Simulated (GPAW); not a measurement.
**Core-hole calculation of the Sn K edge in SnPPd5 (P4/mmm)**

Aim: the near-edge shape at the Sn K edge of SnPPd5 (P4/mmm), and what the core hole does to it.

Program: GPAW 26.7.0. Level of theory: X-ray absorption from dipole matrix elements to empty bands, plane-wave PAW LDA. Results are calculated unless marked as measured.

**1. Starting point**

It takes space group P4/mmm (No. 123, tetragonal). Conventional cell: a = 3.960 Å, b = 3.960 Å, c = 6.989 Å, α = 90.00°, β = 90.00°, γ = 90.00°. Nearest to Sn lie 12 Pd at 2.80 to 2.88 Å. Nearest to Pd lie 4 Sn at 2.80 Å and 8 Pd at 2.88 Å. Pd has 2 P at 2.43 Å and 7 Pd at 2.80 to 2.88 Å and 2 Sn at 2.88 Å nearest. P has 8 Pd at 2.43 Å nearest. Farther neighbours are not listed.

Coordinates:

```cif
data_structure
_symmetry_space_group_name_H-M 'P 1'
_symmetry_Int_Tables_number 1
_cell_length_a 3.9600
_cell_length_b 3.9600
_cell_length_c 6.9890
_cell_angle_alpha 90.000
_cell_angle_beta 90.000
_cell_angle_gamma 90.000
_cell_volume 109.60
loop_
_atom_site_label
_atom_site_type_symbol
_atom_site_fract_x
_atom_site_fract_y
_atom_site_fract_z
_atom_site_occupancy
Sn1 Sn 0.50000 0.50000 0.00000 1
Pd2 Pd 0.00000 0.00000 0.00000 1
Pd3 Pd 0.50000 0.00000 0.70072 1
Pd4 Pd 0.50000 0.00000 0.29928 1
Pd5 Pd 0.00000 0.50000 0.70072 1
Pd6 Pd 0.00000 0.50000 0.29928 1
P7 P 0.00000 0.00000 0.50000 1
```

**2. Ground state of the crystal**

A plain self-consistent run shows whether there is a gap, which decides the set-up of the core-hole run.

scf.py

```python
import numpy as np
from ase import Atoms
from ase.parallel import parprint, paropen
from gpaw import GPAW, PW, FermiDirac, Mixer, MixerDif, setup_paths
from gpaw.test import gen
setup_paths.insert(0, '.')
gen('Sn', name='nch1s', xcname='LDA', corehole=(1, 0, 0), write_xml=True)
from gpaw.mpi import world
world.barrier()

atoms = Atoms('SnPd5P',
    cell=[[3.959982, 0, 0],
     [0, 3.959982, 0],
     [0, 0, 6.98899151]],
    scaled_positions=[[0.5, 0.5, 0],
     [0, 0, 0],
     [0.5, 0, 0.70071796],
     [0.5, 0, 0.29928204],
     [0, 0.5, 0.70071796],
     [0, 0.5, 0.29928204],
     [0, 0, 0.5]],
    pbc=True)
atoms.calc = calc = GPAW(legacy_gpaw=True, mode=PW(430, force_complex_dtype=True), xc='LDA', setups={0: 'nch1s'},
    kpts={'size': (6, 6, 4), 'gamma': True}, occupations=FermiDirac(0.05),
    charge=0, mixer=Mixer(0.1, 5, 50), maxiter=150,
    convergence={'density': 0.0001, 'eigenstates': 1e-6}, txt='scf.txt')
energy = atoms.get_potential_energy() + calc.get_reference_energy()
ef = calc.get_fermi_level()
out = dict(energy=energy, fermi=ef, forces=atoms.get_forces().tolist())
parprint(f'all-electron energy {energy:.4f} eV, Fermi level {ef:.4f} eV')
ev = np.array([[calc.get_eigenvalues(k, s) for k in range(len(calc.get_ibz_k_points()))] for s in range(calc.get_number_of_spins())])
out['homo'], out['lumo'], out['counts'] = ev[ev < ef].max(), ev[ev > ef].min(), sorted(set((ev < ef).sum((0, 2)).tolist()))
out['filled'] = (ev[:, 0] < ef).sum(1).tolist()
import json
with paropen('out.json', 'w') as f:
    json.dump(out, f)
```

Run with:

```bash
$ OMP_NUM_THREADS=1 mpirun -n 4 gpaw python scf.py
```

Numbers of over 12 decimals in the logs are rounded to 6 here.

What it wrote:

```text
Input parameters:
  convergence: {density: 0.0001,
                eigenstates: 1e-06}
  kpts: {gamma: True,
         size: (6, 6, 4)}
  maxiter: 150
  mixer: {backend: pulay,
          beta: 0.1,
          method: separate,
          nmaxold: 5,
          weight: 50}
  mode: {ecut: 430.0,
         force_complex_dtype: True,
         name: pw}
  occupations: {fixmagmom: False,
                name: fermi-dirac,
                width: 0.05}
  setups: {0: nch1s}

Initialize ...

[... PAW data sets ...]

Reference energy: -862628.583106  # eV

Spin-paired calculation

[... convergence settings ...]
Symmetries present (total): 16
  [... symmetry matrices ...]

144 k-points: 6 x 6 x 4 Monkhorst-Pack grid + [1/12,1/12,1/8]
30 k-points in the irreducible part of the Brillouin zone
       k-points in crystal coordinates                weights
   0:     0.00000000    0.00000000    0.00000000          1/144
   1:     0.00000000    0.00000000    0.25000000          2/144
   2:     0.00000000    0.00000000    0.50000000          1/144
   3:     0.16666667    0.00000000    0.00000000          4/144
   4:     0.16666667    0.00000000    0.25000000          8/144
   5:     0.16666667    0.00000000    0.50000000          4/144
   6:     0.16666667    0.16666667    0.00000000          4/144
   7:     0.16666667    0.16666667    0.25000000          8/144
   8:     0.16666667    0.16666667    0.50000000          4/144
   9:     0.33333333    0.00000000    0.00000000          4/144
          ...
  29:     0.50000000    0.50000000    0.50000000          1/144

Wave functions: Plane wave expansion
  Cutoff energy: 430.000 eV
  Number of coefficients (min, max): 2199, 2248
  Pulay-stress correction: 0.000000 eV/Ang^3 (de/decut=0.000000)
  Using FFTW library
  Wavefunction extrapolation:
    Improved wavefunction reuse through dual PAW basis

Occupation numbers: Fermi-Dirac:
  width: 0.0500  # eV

Eigensolver
   Davidson(niter=2)

Densities:
  Coarse grid: 20*20*35 grid
  Fine grid: 40*40*70 grid
  Total Charge: 0.000000

Density mixing:
  Method: separate
  Backend: pulay
  Linear mixing parameter: 0.1
  old densities: 5
  Width of damping distribution: 1.1
  Damping of long wavelength oscillations: 50

[... Hamiltonian set-up ...]
Number of atoms: 7
Number of atomic orbitals: 73
Number of bands in calculation: 64
Number of valence electrons: 99
Bands to converge: occupied

... initialized

Initializing position-dependent things.

Density initialized from atomic densities
Creating initial wave functions:
  64 bands from LCAO basis set

Positions:
   0 Sn     1.979991    1.979991    0.000000    ( 0.0000,  0.0000,  0.0000)
   1 Pd     0.000000    0.000000    0.000000    ( 0.0000,  0.0000,  0.0000)
   2 Pd     1.979991    0.000000    4.897312    ( 0.0000,  0.0000,  0.0000)
   3 Pd     1.979991    0.000000    2.091680    ( 0.0000,  0.0000,  0.0000)
   4 Pd     0.000000    1.979991    4.897312    ( 0.0000,  0.0000,  0.0000)
   5 Pd     0.000000    1.979991    2.091680    ( 0.0000,  0.0000,  0.0000)
   6 P      0.000000    0.000000    3.494496    ( 0.0000,  0.0000,  0.0000)

Unit cell:
           periodic     x           y           z      points  spacing
  1. axis:    yes    3.959982    0.000000    0.000000    20     0.1980
  2. axis:    yes    0.000000    3.959982    0.000000    20     0.1980
  3. axis:    yes    0.000000    0.000000    6.988992    35     0.1997

  Lengths:   3.959982   3.959982   6.988992
  Angles:   90.000000  90.000000  90.000000

Effective grid spacing dv^(1/3) = 0.1986

iter:   1   -48.634312
iter:   2   -44.571610   -1.03  -1.21
iter:   3   -41.367142   -0.46  -1.32
iter:   4   -40.843547   -2.04  -1.83
iter:   5   -40.914138   -1.94  -1.78
iter:   6   -40.638456   -1.74  -1.86
iter:   7   -40.632432   -3.17  -2.55
iter:   8   -40.611332c  -3.46  -2.56
iter:   9   -40.609032c  -4.09  -3.01
iter:  10   -40.608744c  -4.59  -3.38
iter:  11   -40.608751c  -5.63  -3.76
iter:  12   -40.608756c  -6.23c -3.87
iter:  13   -40.608757c  -6.50c -3.92
iter:  14   -40.608752c  -7.09c -4.01c

Converged after 14 iterations.

Dipole moment: (-0.000000, -0.000000, -0.000000) |e|*Ang

Energy contributions relative to reference atoms: (reference = -862628.583106)

Kinetic:         -5.069093
Potential:      -14.806927
External:        +0.000000
XC:             -19.766226
Entropy (-ST):   -0.024670
Local:           -0.954172
SIC:             +0.000000
--------------------------
Free energy:    -40.621087
Extrapolated:   -40.608752

Showing only first 2 kpts
 Kpt  Band  Eigenvalues  Occupancy
  0    47      8.91477    2.00000
  0    48      9.05652    2.00000
  0    49      9.09529    2.00000
  0    50     11.74364    0.00000

  1    47      9.09498    2.00000
  1    48      9.78193    1.66285
  1    49      9.78193    1.66285
  1    50     10.94924    0.00000

Fermi level: 9.86172

No gap
No difference between direct/indirect transitions

Forces in eV/Ang:
  0 Sn   -0.00000   -0.00000    0.00000
  1 Pd   -0.00000   -0.00000    0.00000
  2 Pd    0.00000    0.00000    0.01826
  3 Pd    0.00000    0.00000   -0.01826
  4 Pd    0.00000    0.00000    0.01826
  5 Pd    0.00000    0.00000   -0.01826
  6 P     0.00000    0.00000    0.00000
Scalar-relativistic atomic LDA calculation for Sn (Tin, Z=50)
Core hole in 1s state (1s occupation: 2.0)
750 radial gridpoints.
|------------------------------------------------|
|------------------------------------------------|
[... the atom generator's iteration count ...]

Energy contributions:
-------------------------
Kinetic:    +6433.602378
XC:          -159.347132
Potential: -12443.201828
-------------------------
Total:      -6168.946582

state      eigenvalue         ekin         rmax
-----------------------------------------------
1s^2.0 : -1063.730537  1353.317949        0.019
2s^2.0 :  -160.675785   281.234255        0.106
2p^6.0 :  -144.457695   266.941499        0.085
3s^2.0 :   -30.987638    80.007389        0.308
3p^6.0 :   -25.667637    74.293258        0.301
3d^10.0:   -17.408854    67.551481        0.251
4s^2.0 :    -4.906972    21.601013        0.745
4p^6.0 :    -3.291998    18.274761        0.788
4d^10.0:    -0.952163    12.016196        0.887
5s^2.0 :    -0.396843     2.800661        2.004
5p^2.0 :    -0.142200     1.472983        2.539
-----------------------------------------------
(units: Bohr and Hartree)

Generating PAW setup
Kinetic energy of the core from tauc = 6485.771847
Cutoffs:
rc(s)=2.270
rc(p)=2.400
rc(d)=2.240
rc(vbar)=2.250
rc(comp)=2.260
rc(nct)=2.400

Kinetic energy of the core states: 6304.893134
Charge: 0.0
Core electrons: 36.0
Valence electrons: 14.0
Pseudo-core charge: 0.328396
Shape function alpha=1.958
Pseudo-electron charge 6.835440
state    eigenvalue         norm
--------------------------------
5s(2) :    -0.396843     1.152734
*s    :     0.603157
5p(2) :    -0.142200     1.024228
*p    :     0.857800
4d(10):    -0.952163     0.215312
*d    :     0.047837
--------------------------------

Diagonalizing with gridspacing h=0.050

state   all-electron     PAW
-------------------------------
5s:      -0.396843    -0.397377
5p:      -0.142200    -0.142842
4d:      -0.952163    -0.953074
*f:                    0.066259
-------------------------------
all-electron energy -862669.1919 eV, Fermi level 9.8617 eV
```

Elapsed: 16 s, on 4 MPI ranks of Intel Xeon 6975P-C (Granite Rapids), shared host; peak memory 0.24 GiB; 63 s of CPU time.

The mesh shows no gap, so the system is treated as a metal and the core electron is put at the Fermi level (neutral cell).

**3. Spectrum without a core hole, Sn atom 1**

This cheap baseline ignores the attraction of the hole: it shows the absorber's empty states as they are in the ground state. The data set with a hole of occupation 0 only carries the core orbital.

The absorber has 4 Pd at 2.80 Å and 8 Pd at 2.88 Å (distorted cuboctahedral, site symmetry 4/mmm).

xas.py

```python
import numpy as np
from ase import Atoms
from ase.parallel import parprint, paropen
from gpaw import GPAW, PW, FermiDirac, Mixer, MixerDif, setup_paths
from gpaw.test import gen
setup_paths.insert(0, '.')
gen('Sn', name='nch1s', xcname='LDA', corehole=(1, 0, 0), write_xml=True)
from gpaw.mpi import world
world.barrier()

atoms = Atoms('SnPd5P',
    cell=[[3.959982, 0, 0],
     [0, 3.959982, 0],
     [0, 0, 6.98899151]],
    scaled_positions=[[0.5, 0.5, 0],
     [0, 0, 0],
     [0.5, 0, 0.70071796],
     [0.5, 0, 0.29928204],
     [0, 0.5, 0.70071796],
     [0, 0.5, 0.29928204],
     [0, 0, 0.5]],
    pbc=True)
atoms.calc = calc = GPAW(legacy_gpaw=True, mode=PW(430, force_complex_dtype=True), xc='LDA', setups={0: 'nch1s'},
    kpts={'size': (9, 9, 5), 'gamma': True}, occupations=FermiDirac(0.1),
    charge=0, mixer=Mixer(0.1, 5, 50), maxiter=150,
    convergence={'density': 0.0001, 'eigenstates': 1e-6}, txt='scf.txt')
energy = atoms.get_potential_energy() + calc.get_reference_energy()
ef = calc.get_fermi_level()
out = dict(energy=energy, fermi=ef, forces=atoms.get_forces().tolist())
parprint(f'all-electron energy {energy:.4f} eV, Fermi level {ef:.4f} eV')
ev = np.array([[calc.get_eigenvalues(k, s) for k in range(len(calc.get_ibz_k_points()))] for s in range(calc.get_number_of_spins())])
out['homo'], out['lumo'], out['counts'] = ev[ev < ef].max(), ev[ev > ef].min(), sorted(set((ev < ef).sum((0, 2)).tolist()))
out['filled'] = (ev[:, 0] < ef).sum(1).tolist()

from ase.units import Ha
from gpaw.xas import dipole_matrix_elements
nb = int(calc.get_number_of_electrons() / 2) + 93
top, nb = nb, nb + 8 + nb // 12
nscf = calc.fixed_density(kpts={'size': (7, 7, 4), 'gamma': True}, nbands=nb,
    convergence={'bands': top, 'eigenstates': 5e-3}, maxiter=60, txt='nscf.txt')
cell = atoms.cell.array
ops = [cell.T @ U.T @ np.linalg.inv(cell.T) for U in nscf.wfs.kd.symmetry.op_scc]
E = np.arange(-25, 34, 0.1)
fwhm = np.interp(E, [4, 25], [8.49, 8.49])
Y, X, zero, highest = 0, 0, 1e9, 1e9
for spin in range(nscf.get_number_of_spins()):
    wfs = nscf.wfs
    mine = wfs.bd.get_slice()  # this rank's bands
    A = dipole_matrix_elements(wfs.setups[0])
    eps = np.zeros((wfs.kd.nibzkpts, nb))
    d = np.zeros((3, A.shape[1], wfs.kd.nibzkpts, nb), complex)
    for kpt in wfs.kpt_u:
        if kpt.s == spin and 0 in kpt.P_ani:
            eps[kpt.k, mine] = kpt.eps_n * Ha
            d[:, :, kpt.k, mine] = (kpt.weight * wfs.nspins / 2) ** 0.5 * np.inner(A, kpt.P_ani[0])
    world.sum(eps)
    world.sum(d)
    T = np.einsum('amkn,bmkn->abkn', d, d.conj()).real
    T = sum(np.einsum('ai,ijkn,bj->abkn', R, T, R) for R in ops) / len(ops)
    empty = eps > ef
    zero, highest = min(zero, eps[empty].min()), min(highest, eps[:, top - 1].min())
    lines = [(eps, T, empty)] if spin == 0 else lines + [(eps, T, empty)]
for eps, T, empty in lines:
    f = np.einsum('aakn->akn', T).reshape(3, -1)
    x = eps.ravel() - zero
    w = np.interp(x, E, fwhm) / 2.35482
    g = np.exp(-0.5 * ((E[:, None] - x) / w) ** 2) / (w * (2 * np.pi) ** 0.5)
    Y = Y + (f * empty.ravel()) @ g.T
    X = X + (f * ~empty.ravel()) @ g.T
out.update(E=E.round(2).tolist(), xas=Y.tolist(), xes=X.tolist(), zero=zero, valid=highest - zero, nk=len(eps), nb=nb)
for i in range(0, len(E), 10):
    parprint(f'{E[i]:7.2f}', *(f'{v:10.3e}' for v in Y[:, i]))
import json
with paropen('out.json', 'w') as f:
    json.dump(out, f)
```

Run with:

```bash
$ OMP_NUM_THREADS=1 mpirun -n 4 gpaw python xas.py
```

What it wrote:

```text
Input parameters:
  convergence: {density: 0.0001,
                eigenstates: 1e-06}
  kpts: {gamma: True,
         size: (9, 9, 5)}
  maxiter: 150
  mixer: {backend: pulay,
          beta: 0.1,
          method: separate,
          nmaxold: 5,
          weight: 50}
  mode: {ecut: 430.0,
         force_complex_dtype: True,
         name: pw}
  occupations: {fixmagmom: False,
                name: fermi-dirac,
[...]
*d    :     0.047837
--------------------------------

Diagonalizing with gridspacing h=0.050

state   all-electron     PAW
-------------------------------
5s:      -0.396843    -0.397377
5p:      -0.142200    -0.142842
4d:      -0.952163    -0.953074
*f:                    0.066259
-------------------------------
all-electron energy -862669.1920 eV, Fermi level 9.8504 eV
[...]
32.00  2.027e-08  2.027e-08  1.834e-08
  33.00  2.037e-08  2.037e-08  1.770e-08
[key lines of the parts left out:]
Converged after 13 iterations.
Dipole moment: (0.000000, -0.000000, -0.000000) |e|*Ang
Free energy:    -40.659527
Fermi level: 9.85036
```

Wall time 39 s (4 MPI ranks); peak memory 0.37 GiB.

The Sn K spectrum, Sn atom 1, no core hole (energy from the lowest empty level; intensity scaled to a mean of 1 over the first 20 eV; polarised curves are means over the symmetry-equivalent atoms):

```
E (eV)  isotropic  ε ⊥ c  ε ∥ c
  -2.0       0.31   0.31   0.31
  -1.5       0.36   0.37   0.36
  -1.0       0.42   0.42   0.42
  -0.5       0.48   0.48   0.47
   0.0       0.54   0.54   0.53
   0.5       0.60   0.60   0.60
   1.0       0.66   0.65   0.66
   1.5       0.72   0.71   0.73
   2.0       0.78   0.77   0.79
   2.5       0.84   0.82   0.86
   3.0       0.89   0.87   0.93
   3.5       0.95   0.92   1.00
   4.0       1.00   0.97   1.06
   4.5       1.05   1.02   1.12
   5.0       1.10   1.06   1.18
   5.5       1.14   1.10   1.23
   6.0       1.18   1.14   1.27
   6.5       1.22   1.17   1.30
   7.0       1.24   1.20   1.32
   7.5       1.26   1.22   1.34
   8.0       1.27   1.24   1.34
   8.5       1.28   1.25   1.33
   9.0       1.28   1.26   1.31
   9.5       1.27   1.26   1.29
  10.0       1.25   1.25   1.25
  10.5       1.23   1.24   1.22
  11.0       1.21   1.22   1.18
  11.5       1.18   1.20   1.14
  12.0       1.15   1.17   1.10
  12.5       1.12   1.14   1.06
  13.0       1.08   1.11   1.02
  13.5       1.05   1.08   0.99
  14.0       1.01   1.04   0.95
  14.5       0.98   1.01   0.92
  15.0       0.94   0.97   0.89
  15.5       0.91   0.94   0.86
  16.0       0.88   0.90   0.84
  16.5       0.85   0.87   0.81
  17.0       0.83   0.84   0.79
  17.5       0.80   0.82   0.77
  18.0       0.78   0.80   0.75
  18.5       0.76   0.77   0.73
  19.0       0.74   0.76   0.72
  19.5       0.73   0.74   0.71
  20.0       0.72   0.73   0.71
  20.5       0.72   0.72   0.71
  21.0       0.72   0.72   0.72
  21.5       0.72   0.72   0.73
  22.0       0.73   0.73   0.75
  22.5       0.75   0.73   0.78
  23.0       0.76   0.74   0.80
  23.5       0.79   0.76   0.84
  24.0       0.81   0.78   0.88
  24.5       0.84   0.80   0.91
  25.0       0.86   0.82   0.95
  25.5       0.89   0.84   0.99
  26.0       0.92   0.87   1.02
  26.5       0.95   0.90   1.05
  27.0       0.98   0.93   1.07
  27.5       1.00   0.95   1.09
  28.0       1.02   0.98   1.10
  28.5       1.04   1.00   1.11
  29.0       1.05   1.03   1.11
  29.5       1.07   1.05   1.10
  30.0       1.08   1.07   1.09
  30.5       1.08   1.09   1.07
  31.0       1.09   1.10   1.05
  31.5       1.09   1.11   1.03
  32.0       1.09   1.12   1.01
```

Main maxima below 30 eV (height): 8.6 eV (1.28). A K edge sees empty p states on the absorber.

The same matrix elements for filled bands give the Sn K emission of Sn atom 1 (ground-state approximation; energy from the lowest empty level, largest value 1):

```
E (eV)  emission
-24.00      0.00
-23.25      0.00
-22.50      0.00
-21.75      0.00
-21.00      0.00
-20.25      0.00
-19.50      0.00
-18.75      0.00
-18.00      0.00
-17.25      0.00
-16.50      0.01
-15.75      0.01
-15.00      0.02
-14.25      0.04
-13.50      0.06
-12.75      0.09
-12.00      0.14
-11.25      0.20
-10.50      0.28
 -9.75      0.38
 -9.00      0.49
 -8.25      0.60
 -7.50      0.72
 -6.75      0.83
 -6.00      0.91
 -5.25      0.97
 -4.50      1.00
 -3.75      0.99
 -3.00      0.94
 -2.25      0.87
 -1.50      0.77
 -0.75      0.67
  0.00      0.55
  0.75      0.45
  1.50      0.35
  2.25      0.26
  3.00      0.19
```

Emission maxima: -4.4 eV (1.00).

**4. Reference energy of the supercell**

The photon energy needs a difference of total energies, so the cell and mesh of the coming hole run are first run without a hole.

Changes to scf.py since step 2:

```diff
@@ -10,16 +10,23 @@
 
-atoms = Atoms('SnPd5P',
-    cell=[[3.959982, 0, 0],
-     [0, 3.959982, 0],
-     [0, 0, 6.98899151]],
-    scaled_positions=[[0.5, 0.5, 0],
+atoms = Atoms('Sn2Pd10P2',
+    cell=[[-3.959982, 3.959982, 0],
+     [-3.959982, -3.959982, 0],
+     [3.959982, 0, 6.98899151]],
+    scaled_positions=[[0, 0.5, 0],
+     [0.5, 0, 0],
      [0, 0, 0],
-     [0.5, 0, 0.70071796],
-     [0.5, 0, 0.29928204],
-     [0, 0.5, 0.70071796],
-     [0, 0.5, 0.29928204],
-     [0, 0, 0.5]],
+     [0.5, 0.5, 0],
+     [0.10035898, 0.10035898, 0.70071796],
+     [0.60035898, 0.60035898, 0.70071796],
+     [0.89964102, 0.89964102, 0.29928204],
+     [0.39964102, 0.39964102, 0.29928204],
+     [0.60035898, 0.10035898, 0.70071796],
+     [0.10035898, 0.60035898, 0.70071796],
+     [0.39964102, 0.89964102, 0.29928204],
+     [0.89964102, 0.39964102, 0.29928204],
+     [0.25, 0.25, 0.5],
+     [0.75, 0.75, 0.5]],
     pbc=True)
 atoms.calc = calc = GPAW(legacy_gpaw=True, mode=PW(430, force_complex_dtype=True), xc='LDA', setups={0: 'nch1s'},
-    kpts={'size': (6, 6, 4), 'gamma': True}, occupations=FermiDirac(0.05),
+    kpts={'size': (5, 5, 5), 'gamma': True}, occupations=FermiDirac(0.1),
     charge=0, mixer=Mixer(0.1, 5, 50), maxiter=150,
```

Run with:

```bash
$ OMP_NUM_THREADS=1 mpirun -n 4 gpaw python scf.py
```

What it wrote:

```text
Input parameters:
  convergence: {density: 0.0001,
                eigenstates: 1e-06}
  kpts: {gamma: True,
         size: (5, 5, 5)}
  maxiter: 150
  mixer: {backend: pulay,
          beta: 0.1,
          method: separate,
          nmaxold: 5,
          weight: 50}
  mode: {ecut: 430.0,
         force_complex_dtype: True,
         name: pw}
  occupations: {fixmagmom: False,
                name: fermi-dirac,
[...]
<dir> UserWarning: Initial realspace grid (27,27,40) inconsistent with symmetries.
  warnings.warn(
<dir> UserWarning: Initial realspace grid (27,27,40) inconsistent with symmetries.
  warnings.warn(
<dir> UserWarning: Using symmetrized grid: (40,40,40).

  warnings.warn('Using symmetrized grid: ({},{},{}).\n'.format(*N_c))
<dir> UserWarning: Using symmetrized grid: (40,40,40).

  warnings.warn('Using symmetrized grid: ({},{},{}).\n'.format(*N_c))
all-electron energy -1725338.4219 eV, Fermi level 9.8373 eV
[key lines of the parts left out:]
Converged after 15 iterations.
Dipole moment: (-0.000000, 0.000000, -0.000000) |e|*Ang
Free energy:    -81.341943
Fermi level: 9.83732
```

It took 1.7 min on 4 MPI ranks; peak memory 0.46 GiB.

Reference energy: -1725338.422 eV with the cores included.

(Continued in part 2 of 2.)

[Banner, clock and machine lines of the logs are left out without a mark of their own.]

[Logs are printed without paths, hosts, clocks, repeated set-up lines and the standing remarks that a program may print on its own settings, such as how far it seeks lower states.]

[Hosts, paths, dates, database ids (printed as entryN), source tags and the programs' standing remarks are cut or masked in the printed files.]

[Lists of maxima count a maximum above −3 eV only where it reaches 4 % of the highest in the window and stands out from its surroundings by 2 % of it (1.5 % where it reaches 55 %); shoulders and weaker maxima are passed over, and of the rest the first, up to two pre-edge ones and the few strongest are named.]
